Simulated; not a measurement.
```
! title: Stack of 1T-MnSe2 under Y2CO2 MXene, shifted by a third of the diagonal in a perpendicular field
! method: plane-wave DFT, LDA+U, built-in PAW (and 1 further level or step)
! program: unnamed code
! settings of one run: cutoff 420 eV, 18×18×1 k-mesh, smearing width 0.05 eV, collinear spin, 2 layers, PAW set soft 2, Hubbard terms Mn d U_eff 4 eV, starting moments -0.25 3.58 -0.27 -0.13 -0.03 -1.12 -0.03 -0.09 μB
! cost: 9 runs, 65 min in all on 4 threads of Arm Neoverse V2, shared host (the runs of this entry)
! notes: The run is spin-polarised, with a total moment of 1.26 μB a cell (absolute 6.37). The program’s warnings: filled band counts differ across k points, stability check not made and vacuum below Fermi. There is no gap over 0.03 eV, with or without the field. Spin-orbit coupling is left out. The MXene’s terminations sit over the metal atoms of its far layer; the site over carbon or nitrogen, which some compounds prefer, was not run.
! gap without field: none
! work function, upper face: 5.61 eV
! step between the vacuum levels: 0.0729 eV
! equivalent conductor thickness, atoms held: 11.8 Å
CELL_PARAMETERS angstrom
3.51835 0.00000 0.00000
-1.75917 3.04698 0.00000
0.00000 0.00000 28.07732
ATOMIC_POSITIONS crystal
Se 0.66667 0.33333 0.32054
Mn 0.00000 0.00000 0.37099
Se 0.33333 0.66667 0.42149
O 0.66667 0.33333 0.51257
Y 0.00000 0.00000 0.53813
C 0.33333 0.66667 0.59578
Y 0.66667 0.33333 0.65451
O 0.00000 0.00000 0.67946
```

[Logs are printed without paths, hosts, clocks, repeated set-up lines and the standing remarks that a program may print on its own settings, such as how far it seeks lower states.]

[Hosts, paths, dates, database ids (printed as entryN), source tags and the programs' standing remarks are cut or masked in the printed files.]

[Maps of the electrostatic potential energy from the program leave out the sawtooth potential of an applied field or a dipole correction, so their vacuum need not be flat; planar profiles and work functions include it.]
